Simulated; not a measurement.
# Electron–phonon scattering in NiPt in the L10 ordering, part 2 of 5

Aim: how strongly do electrons couple to phonons in NiPt in the L10 ordering, and what resistivity does that give?

DFT PBEsol, scalar-relativistic, plane waves, PAW.

So far. Step 2 (Relaxing cell and atoms): The largest force is now zero by symmetry and the largest stress component 0.011 GPa. Step 3 (Tight relaxation): The largest force is now zero by symmetry and the largest stress component 0.0048 GPa, small enough for phonons.

The structure was built from a prototype and need not be the compound's stable phase.

### Step 4. Phonons: q 2×2×2, k 6×6×4

Couplings are defined for a stable lattice alone, so phonons come first.

input.yaml reads:

```yaml
crystal:
  lattice:
    - [2.6792049396, 0.0, 0.0]
    - [0.0, 2.6792049396, 0.0]
    - [0.0, 0.0, 3.5782527516]
  atoms:
    - { symbol: Ni, position: [0.0, 0.0, 0.0], spin: 0.76 }
    - { symbol: Pt, position: [0.5, 0.5, 0.5], spin: 0.35 }
kpoints:
  mp_grid: { grid: [6, 6, 4] }
hamiltonian:
  xc: pbesol
scf:
  occupations: { method: gaussian, width: 0.15 }
output:
  eigenvalues: true
  populations: true
magnetization:
  spin_polarized: true
phonons:
  method: dfpt
  qmesh: [2, 2, 2]
  temperatures: { t_max: 1000, t_step: 50 }
  qpath:
    path:
      - [[0.0, 0.0, 0.0], [0.0, 0.5, 0.0], [0.5, 0.5, 0.0], [0.0, 0.0, 0.0], [0.0, 0.0, 0.5], [0.0, 0.5, 0.5], [0.5, 0.5, 0.5], [0.0, 0.0, 0.5]]
      - [[0.0, 0.5, 0.0], [0.0, 0.5, 0.5]]
      - [[0.5, 0.5, 0.0], [0.5, 0.5, 0.5]]
    npoints: 10
```

Launch:

```console
dft run input.yaml --threads 4 --pin off --max-ram 8192MiB --backend cpu --events-out ev --progress --plain --runs-dir out
```

Numbers of over 12 decimals in the logs are rounded to 6 here.

The program printed:

```text
[...]
Crystal: 2 atoms, lattice volume = 25.685 Å³
Basis set: ecut = 420 eV, 511 PW (Γ), exchange–correlation on 36×36×48 points (8 copies of the dense FFT grid, shifted against one another)
Bands: 23, of which v1, the nominal top of the filled ones, is band 18 counted from 1 (17 counted from 0)
Symmetry: 16 space group operations
[...]
k-points: 30 of 144
[...]
Starting moments: Σ|m| = 1.11 μB on 2 of 2 sites
[...]
SCF 1 converged in 15 iterations: F = -18189.009676 eV  dr2 = 8.99e-10
[...]
a single point of the input's cell can leave the moments in the input for a lower state (scf.lower_state_search): this run first made a single point of its cell. This run's own SCFs start from the density of the state that the single point found, with the moments in the input. The single point stayed on the moments in the input.
[...]
Stability of the state it starts from, as read at its close in the collinear treatment: not read negative (Ritz values of 1 − χ₀K, real part plus size of imaginary part, from 0.58 to 0.81, by its mixing steps under the symmetry group of the SCF that read it); its run was given moments
[...]
SCF iter   1: F=—  HF=-18189.009676 eV  |F-HF|=—  |Δ(HF+E_count)|=         —  Δρ=2.19e-6 (↑2.19e-6 ↓1.58e-6)  dr2=7.33e-11  dr2_m=8.27e-10  M=0.927 μB ∫|m|=0.988 μB  β_m=0.65  ethr=8.31e-9  ⟨swp⟩=3.5  Hψ=9721  notcnv=0
eigensolver tolerance schedule: the retry pair's looser diagonalisation over-reported the residual by 40840.67 of it (diagonalisation noise at 0.12 of the residual, at the tolerance the schedule requests for it); recorded, not acted on — ethr = c·dr2/N_el stays at c = 1.0e-1
[...]
SCF iter   2: F=—  HF=-18189.009676 eV  |F-HF|=—  |Δ(HF+E_count)|=   1.13e-7  Δρ=1.30e-6 (↑6.35e-7 ↓1.30e-6)  dr2=5.78e-10  dr2_m=2.84e-11  M=0.927 μB ∫|m|=0.988 μB  β_m=0.48  ethr=1.00e-12  ⟨swp⟩=3.0  Hψ=3030  notcnv=0
[...]
SCF iter   7: F=-18189.009676 eV  HF=-18189.009676 eV  |F-HF|=0.00e0  |Δ(HF+E_count)|=  3.64e-12  Δρ=3.31e-8 (↑2.70e-8 ↓3.31e-8)  dr2=1.39e-13  dr2_m=1.89e-13  M=0.927 μB ∫|m|=0.988 μB  ethr=1.00e-12  ⟨swp⟩=3.0  Hψ=5050  notcnv=0
SCF 2 converged in 7 iterations: F = -18189.009676 eV  dr2 = 1.39e-13
[...]
SCF iter   6: F=-18189.009676 eV  HF=-18189.009676 eV  |F-HF|=3.64e-12  |Δ(HF+E_count)|=  7.28e-12  Δρ=6.05e-8 (↑2.54e-8 ↓6.05e-8)  dr2=1.39e-12  dr2_m=7.76e-14  M=0.927 μB ∫|m|=0.988 μB  ethr=1.00e-12  ⟨swp⟩=2.0  Hψ=2611  notcnv=0
SCF 3 converged in 6 iterations: F = -18189.009676 eV  dr2 = 1.39e-12
phonons: the bands overlap, so this run is a metal and interpolates without the dipole-dipole term. If the crystal is really an insulator or semiconductor, its LO-TO splitting is missing
NSCF: frozen V_eff on 30 k-points
WARN: eigensolver did not converge (σ=↑ k=11): 1 band(s) unlocked after 20 sweeps at ethr=1.06e-12 eV (storage-precision floor; scheduled 1.00e-12 eV) (lowest unlocked band 22, counted from 0; max residual 3.44e-6 eV among the unlocked bands, 3.44e-6 eV over every band; other slots of this pass that fall short are told together in one closing line; warning suppressed until the next SCF loop or pass starts)
WARN: eigensolver did not converge in 2 slots of this pass, the one above among them; of largest residual over every band (σ=↓ k=11): 1 band(s) unlocked (lowest unlocked band 22, counted from 0; max residual 9.07e-6 eV among the unlocked bands, 9.07e-6 eV over every band); of lowest unlocked band (σ=↑ k=11): band 22
[...]
DFPT response loops at q = (0, 0, 0) (fractional): preconditioner auto → Kerker (q_TF=auto, 2.886 Å⁻¹) (partly filled bands, converged f_vac=0.000); β = 1.00, the filter's whole step (`scf.mixing.beta` (0.30) is not read by the response loops under this deck's `scf.mixing.preconditioner`; to damp them name `kerker` or `kerker_dos`, under which they read `scf.mixing.beta`, and type it under 1.00, their step now; both keys bind the ground state too); Broyden in place of MSR1
[...]
SCF converged after 7 iterations
Magnetization: 0.9268 μB (18.4634 up, 17.5366 down)
Absolute magnetization: 0.9888 μB (∫|ρ↑−ρ↓|, with the PAW one-centre terms)
[...]
Per-site moments (μB) at R_I (Å): [(0.664516, 1.074881), (0.285963, 1.074881)]
Free energy (F): -18189.009676 eV
[...]
Internal energy: -18188.970213 eV  (E = F + TS)
E sigma→0 (E₀):  -18188.989944 eV
Entropy (-TS):   -0.039463 eV (-19.731 meV/atom)
Fermi energy:    21.261053 eV
[...]
--- Band table (eV; the first three rows and the last of 60) ---
  k-point 0 ↑: bands = [... 14 lower, 19.6429, 20.1668, 21.1399, 21.2503, 21.2503, 24.0847, 32.1428, 33.2083, ... 1 higher]
  k-point 1 ↑: bands = [... 14 lower, 19.8075, 19.8486, 20.5589, 20.5589, 20.9506, 21.2678, 34.8706, 34.8706, ... 1 higher]
  k-point 2 ↑: bands = [... 14 lower, 19.1930, 19.4534, 19.4534, 19.5270, 20.0599, 20.6737, 37.1731, 37.6072, ... 1 higher]
  k-point 29 ↓: bands = [... 14 lower, 20.0562, 20.3503, 21.2473, 22.4239, 28.7775, 28.7806, 28.7806, 30.2045, ... 1 higher]
--- Phonons (Γ-DFPT): 4 representative perturbations + reference (Σ response iterations 12) ---
  ASR residual: 1.168e-5 → 0.000e0 eV/Å²; symmetrization residual: 1.214e-6 eV/Å²
  ASR residual per site (eV/Å²): 1.17e-5 7.73e-6
  Γ frequencies (cm⁻¹): 0.00 0.00 0.00 189.03 189.03 251.24
--- Phonons (arbitrary-q DFPT): 6 irreducible q on the 2×2×2 mesh ---
  q = [0.0000, 0.0000, 0.0000] (star 1, of the zone-centre solve; hermiticity 2.32e-7, symmetrization 1.07e-12): -0.00 0.00 0.00 189.03 189.03 251.24
  q = [0.0000, 0.0000, -0.5000] (star 1, 4 solved perturbations in 156 linear systems a pass and spin channel, the states on 48 of 144 k-point pairs; hermiticity 7.22e-14, symmetrization 1.11e-12): 82.82 82.82 120.19 162.58 162.58 245.97
  q = [0.0000, -0.5000, 0.0000] (star 2, 6 solved perturbations on 48 of 144 k-point pairs; hermiticity 3.41e-13, symmetrization 1.43e-13): 85.09 114.96 166.53 197.71 205.69 215.92
[...]
sum rule: each row above includes the acoustic sum rule's correction from the zone centre's row sums; it moved no ω² by more than (0.23 cm⁻¹)²
  mesh force constants: q→R imaginary residual 1.69e-17; ASR residual 1.168e-5 → 0.000e0 eV/Å²; symmetrization residual 1.066e-14 eV/Å²
  interpolated dispersion: 93 rows × 6 modes
  density of states and harmonic sums: on the 24×24×18 q-mesh, interpolated from the force constants of a 2×2×2 supercell (no non-analytic term)
  largest difference from the sums on the solved wave vectors: F 7.41e-2 eV, S 1.06e-4 and C_V 3.23e-5 eV/K
  zero-point energy: 0.060070 eV/cell   skipped modes (ω ≤ 0): 3   left out of the sums: 4.82e-5 of the cell's modes: C_V's classical limit lies that fraction below 3 k_B per atom; for a crystal, a wire or a layer, F and S can be off by more, and a phonons.interpolated_qmesh denser along its periods is the remedy for the sampling
--- Löwdin populations: 2 sites ---
  site symbol       q [e]    m [muB]
     0     Ni     17.6276     0.6399
     1     Pt     17.9827     0.3109
  spilling = 0.010825 (of n_electrons = 36.000000)
```

It took 28 s on 4 threads of Arm Neoverse V2, shared host; peak memory 0.73 GiB; 1.7 min of CPU time.

Reading the cycles: dr2 is the Hartree energy of the density residual (eV), the measure of convergence; HF is the Harris–Foulkes estimate of the energy, which meets the free energy F at convergence.

Numbers from this step:

| Item | Value |
| --- | --- |
| magnetization | 0.9268 μB |
| absolute magnetization | 0.9888 μB |
| site moments | 0.6645, 0.2860 μB |
| zero point energy | 0.06007 eV/cell |
| share of imaginary modes in the plain interpolation between solved wavevectors | 0 |
| highest frequency, solved or plainly interpolated | 260.8 cm⁻¹ |
| Debye temperature (second moment) | 319 K |

Solved on the 2×2×2 mesh alone; all other wavevectors are interpolated. Phonon branches along the path, in cm⁻¹:

```csv
point,branch 1,branch 2,branch 3,branch 4,branch 5,branch 6
Γ,0,0,0,189,189,251
halfway,56,74,131,180,203,237
X,85,115,166,198,206,216
halfway,110,132,161,216,216,223
M,106,156,156,229,233,233
halfway,93,113,151,187,212,230
Γ,0,0,0,189,189,251
halfway,53,53,84,178,178,249
Z,83,83,120,163,163,246
halfway,82,90,127,164,206,249
R,60,98,145,166,233,261
halfway,75,150,160,175,212,245
A,100,184,184,188,188,216
halfway,74,124,150,180,202,243
Z,83,83,120,163,163,246
jump to X,85,115,166,198,206,216
halfway,88,92,164,166,221,246
R,60,98,145,166,233,261
jump to M,106,156,156,229,233,233
halfway,103,163,163,218,218,223
A,100,184,184,188,188,216
```

The phonon branches as a text plot (rows in cm⁻¹):

```
    255 |*                   ***      ******              ***
    244 | **               **   ******            ****** *
    234 |   *       **** **            ***  *   **         ***
    223 |    *   ***   **                 ** ***        * *  ***
    212 |   *******      *           **                 **      *
    201 |  *   **       * **                *    ****          *
    190 |**   *          *******    *        ****    *  *       *
    179 |  **                   *           *********           *
    168 |    ****                * **********   * *  ** ***** **
    158 |        ********         **       **    *     *  *  *
    147 |   *      *   * *             ****        *       **
    136 |         *                   *    *      * *
    125 |        *      * *       *  *    *        *   *
    114 |     *****      *         *                *** *
    103 |  * *     ******  *     *  *    *    *      *       ****
     92 |      **        **          ****    * **    **  ****
     81 |   * *           *     * ****      *    *  * *** *
     71 |    *             **    *    *   **      **       *
     60 | ***              *           ***                  *
     49 |  *                *  **
     38 |                   ** *
     27 |**                  *
     16 |*                    *
      5 |
         Γ     X     M        Γ   Z     R      A      Z|X  R|M  A
```

Lowest modes at the softest wavevector of the mesh. The modes at q = (0.500, 0.000, 0.500) (shares of kinetic energy by element, %):

```csv
mode,frequency (cm⁻¹),Ni %,Pt %
1,60.4,23,77
2,97.7,0,100
3,144.7,37,63
4,166.0,100,0
5,232.7,77,23
6,260.7,63,37
```

Displacements in mode 1 (60.4 cm⁻¹), the largest set to 1, in the home cell:
```
Ni1 -1.00  0.00  0.00
Pt2  0.00  0.00 -1.00
```

Displacements in mode 4 (166.0 cm⁻¹), the largest set to 1, in the home cell:
```
Ni1 0.00 1.00 0.00
Pt2 0.00 0.00 0.00
```

Among the solved wavevectors the lowest mode, translations apart, is 60.4 cm⁻¹, so these are real on this k mesh.

### Step 5. Electron–phonon run: q 2×2×2, k 6×6×4, scattering 12×12×8

The cheapest meshes give a first estimate and the cost of a run.

input.yaml: that of step 4 with these lines changed.

```diff
@@ -29 +29,5 @@
     npoints: 10
+  electrical_resistivity:
+    mesh: [12, 12, 8]
+    temperatures: [20.0, 50.0, 77.0, 100.0, 150.0, 200.0, 300.0, 400.0, 600.0, 800.0]
+  electron_occupations: "off"
```

The program printed:

```text
[...]
Crystal: 2 atoms, lattice volume = 25.685 Å³
Basis set: ecut = 420 eV, 511 PW (Γ), exchange–correlation on 36×36×48 points (8 copies of the dense FFT grid, shifted against one another)
Bands: 23, of which v1, the nominal top of the filled ones, is band 18 counted from 1 (17 counted from 0)
Symmetry: 16 space group operations
[...]
k-points: 30 of 144
[...]
Starting moments: Σ|m| = 1.11 μB on 2 of 2 sites
[...]
SCF 1 converged in 15 iterations: F = -18189.009676 eV  dr2 = 8.99e-10
[...]
SCF iter   7: F=-18189.009676 eV  HF=-18189.009676 eV  |F-HF|=0.00e0  |Δ(HF+E_count)|=  3.64e-12  Δρ=3.31e-8 (↑2.70e-8 ↓3.31e-8)  dr2=1.39e-13  dr2_m=1.89e-13  M=0.927 μB ∫|m|=0.988 μB  ethr=1.00e-12  ⟨swp⟩=3.0  Hψ=5050  notcnv=0
SCF 2 converged in 7 iterations: F = -18189.009676 eV  dr2 = 1.39e-13
[...]
SCF iter   6: F=-18189.009676 eV  HF=-18189.009676 eV  |F-HF|=3.64e-12  |Δ(HF+E_count)|=  7.28e-12  Δρ=6.05e-8 (↑2.54e-8 ↓6.05e-8)  dr2=1.39e-12  dr2_m=7.76e-14  M=0.927 μB ∫|m|=0.988 μB  ethr=1.00e-12  ⟨swp⟩=2.0  Hψ=2611  notcnv=0
SCF 3 converged in 6 iterations: F = -18189.009676 eV  dr2 = 1.39e-12
[...]
SCF iter   7: F=-18189.009676 eV  HF=-18189.009676 eV  |F-HF|=7.28e-12  |Δ(HF+E_count)|=  3.64e-12  Δρ=3.33e-8 (↑2.64e-8 ↓3.33e-8)  dr2=1.47e-13  dr2_m=1.86e-13  M=0.927 μB ∫|m|=0.988 μB  ethr=1.00e-12  ⟨swp⟩=1.1  Hψ=3006  notcnv=0
SCF 4 converged in 7 iterations: F = -18189.009676 eV  dr2 = 1.47e-13
[...]
SCF converged after 7 iterations
Magnetization: 0.9268 μB (18.4634 up, 17.5366 down)
Absolute magnetization: 0.9888 μB (∫|ρ↑−ρ↓|, with the PAW one-centre terms)
[...]
Per-site moments (μB) at R_I (Å): [(0.664516, 1.074881), (0.285963, 1.074881)]
Free energy (F): -18189.009676 eV
[...]
Internal energy: -18188.970213 eV  (E = F + TS)
E sigma→0 (E₀):  -18188.989944 eV
Entropy (-TS):   -0.039463 eV (-19.731 meV/atom)
Fermi energy:    21.261053 eV
[...]
--- Band table (eV; the first three rows and the last of 60) ---
  k-point 0 ↑: bands = [... 14 lower, 19.6429, 20.1668, 21.1399, 21.2503, 21.2503, 24.0847, 32.1428, 33.2083, ... 1 higher]
  k-point 1 ↑: bands = [... 14 lower, 19.8075, 19.8486, 20.5589, 20.5589, 20.9506, 21.2678, 34.8706, 34.8706, ... 1 higher]
  k-point 2 ↑: bands = [... 14 lower, 19.1930, 19.4534, 19.4534, 19.5270, 20.0599, 20.6737, 37.1731, 37.6072, ... 1 higher]
  k-point 29 ↓: bands = [... 14 lower, 20.0562, 20.3503, 21.2473, 22.4239, 28.7775, 28.7806, 28.7806, 30.2045, ... 1 higher]
[...]
ASR residual: 1.865e-5 → 0.000e0 eV/Å²; symmetrization residual: 1.334e-7 eV/Å²
  ASR residual per site (eV/Å²): 6.01e-6 1.86e-5
  Γ frequencies (cm⁻¹): 0.00 0.00 0.00 189.03 189.03 251.24
--- Phonons (arbitrary-q DFPT): 6 irreducible q on the 2×2×2 mesh ---
[...]
interpolated dispersion: 93 rows × 6 modes
[...]
--- Electrical resistivity: potentials and phonons of a 2×2×2 supercell ---
  scattering by harmonic phonons alone, with no dipole-dipole term; scattering by other electrons, impurities, surfaces and spin disorder is left out, and so is spin–orbit coupling
  the resistivity is that of a variational response, whose dependence on the energy is improved iteratively
  at the Fermi level of each mesh (of a tensor a third of its trace):
           mesh   spin    states/(eV spin)  plasma energy (eV)         λ      λ_tr    ħω_log (meV)
        12×12×8     up              0.8164              4.8492    0.1682    0.1963          13.904
        12×12×8   down              2.3093              4.6376    0.4217    0.5422          16.072
          6×6×4     up              0.6912              3.1738    0.1460    0.1766          15.152
          6×6×4   down              2.2729              3.9675    0.4108    0.5447          16.457
  resistivity on the deck's mesh, µΩ·cm:
     T (K)       trace/3  mesh converged            xx            yy            zz    lowest order   relaxation time
     20.00     1.3279e-2              no     1.1650e-2     1.1650e-2     1.6538e-2       3.1683e-2         1.4460e-2
     50.00     3.4285e-1              no     2.9681e-1     2.9681e-1     4.3492e-1       5.2261e-1         3.4468e-1
     77.00     9.2339e-1              no     7.9934e-1     7.9934e-1      1.1715e0        1.2516e0         9.2271e-1
    100.00      1.4996e0              no      1.2965e0      1.2965e0      1.9057e0        1.9358e0          1.5005e0
    150.00      2.7727e0              no      2.3929e0      2.3929e0      3.5325e0        3.4412e0          2.7830e0
    200.00      3.9972e0              no      3.4475e0      3.4475e0      5.0965e0        4.9197e0          4.0179e0
    300.00      6.3094e0              no      5.4394e0      5.4394e0      8.0495e0        7.7968e0          6.3506e0
    400.00      8.4946e0              no      7.3201e0      7.3201e0      1.0844e1        1.0599e1          8.5568e0
    600.00      1.2629e1              no      1.0874e1      1.0874e1      1.6139e1        1.6066e1          1.2738e1
    800.00      1.6572e1              no      1.4268e1      1.4268e1      2.1179e1        2.1417e1          1.6733e1
  mean free path at 20 K (of a tensor a third of its trace): 10283 nm by what each carries, 3989 by the Fermi surface alone
  Hall coefficient in a weak field at 20 K (a third of the trace): 3.635e-12 m³/C (how far it moves between the two finest meshes is not known); by each state's relaxation time: 1.213e-11 m³/C; by a constant relaxation time: -5.487e-11 m³/C
[...]
the resistivity times a path that all electrons share, by the Fermi surface of the deck's mesh alone (a third of the trace): 5.232e-16 Ω·m²
  not converged in the mesh (λ; λ_tr; the resistivity at 20 K by 47.96 %; the resistivity at 50 K by 66.71 %; the resistivity at 77 K by 83.69 %; the resistivity at 100 K by 91.09 %; the resistivity at 150 K by 95.39 %; the resistivity at 200 K by 96.72 %; the resistivity at 300 K by 95.98 %; the resistivity at 400 K by 94.97 %; the resistivity at 600 K by 95.20 %; the resistivity at 800 K by 95.50 %): between neighb [...]
  vibrations of 8 cells: unjudged by the run; compare a larger repeat
  the changes of the potential over all sites missed a rigid shift's by 0.00 % (the site terms' by 0.14 %)
  between the force constants' wavevectors the phonons are obtained by Fourier interpolation alone: phonons.electron_occupations is off
--- Löwdin populations: 2 sites ---
  site symbol       q [e]    m [muB]
     0     Ni     17.6276     0.6399
     1     Pt     17.9827     0.3109
  spilling = 0.010825 (of n_electrons = 36.000000)
```

The job ended after 2.7 min (4 threads; peak memory 1.2 GiB).

Numbers from this step:

```
resistivity at 300 K                            : 6.309 μΩ cm, mean of the axes
resistivity times mean free path                : 4.88, 4.88, 5.934 × 10⁻¹⁶ Ω m² (xx, yy, zz)
coupling λ by branch                            : 0.11, 0.0596, 0.0494, 0.0604, 0.0488, 0.0275 (branches by rank of frequency)
coupling constant λ, spin up                    : 0.1682
coupling constant λ, spin down                  : 0.4217
log mean phonon energy ħω_log, spin up          : 13.9 meV
log mean phonon energy ħω_log, spin down        : 16.07 meV
density of states at the Fermi level, spin up   : 0.8164 states/eV a spin and cell
density of states at the Fermi level, spin down : 2.309 states/eV a spin and cell
transport coupling constant λ_tr, spin up       : 0.1937, 0.1937, 0.2016 (xx, yy, zz)
transport coupling constant λ_tr, spin down     : 0.5386, 0.5386, 0.5494 (xx, yy, zz)
Drude plasma energy, spin up                    : 5.243, 5.243, 3.945 eV (xx, yy, zz)
Drude plasma energy, spin down                  : 4.688, 4.688, 4.536 eV (xx, yy, zz)
```

One curve a spin channel. Table of Eliashberg function α²F by phonon energy:

```csv
phonon energy (meV),α²F up,α²F tr up,α²F down,α²F tr down
2,1.0e-4,1.0e-4,1.0e-4,1.0e-4
4,0.00344,0.00237,0.00280,0.00213
6,0.00956,0.00731,0.00879,0.00849
8,0.0282,0.0312,0.0509,0.0603
10,0.0644,0.0777,0.159,0.197
12,0.0774,0.0914,0.136,0.203
14,0.0519,0.0541,0.0847,0.0995
16,0.0345,0.0384,0.0521,0.0796
18,0.0432,0.0502,0.0852,0.124
20,0.0597,0.0831,0.249,0.330
22,0.0710,0.0734,0.249,0.304
24,0.0472,0.0627,0.212,0.256
26,0.0645,0.0820,0.292,0.385
28,0.0273,0.0437,0.141,0.197
30,0.0397,0.0541,0.136,0.190
32,0.00363,0.00543,0.00861,0.0104
```

Some states were left unconverged by the eigensolver. By its own test the run is not converged in the mesh. λ = 0.355 and 6.31 μΩ cm at 300 K. The run's own test puts 96 % between its two finest meshes on the component of the resistivity at 300 K that moves most, so it is not converged. By the run's own test λ of one spin channel moves by 13 % between its two finest scattering meshes.

(Part 2 of 5 ends here.)

[Logs are printed without paths, hosts, clocks, repeated set-up lines and the standing remarks that a program may print on its own settings, such as how far it seeks lower states.]

[Hosts, paths, dates, database ids (printed as entryN), source tags and the programs' standing remarks are cut or masked in the printed files.]
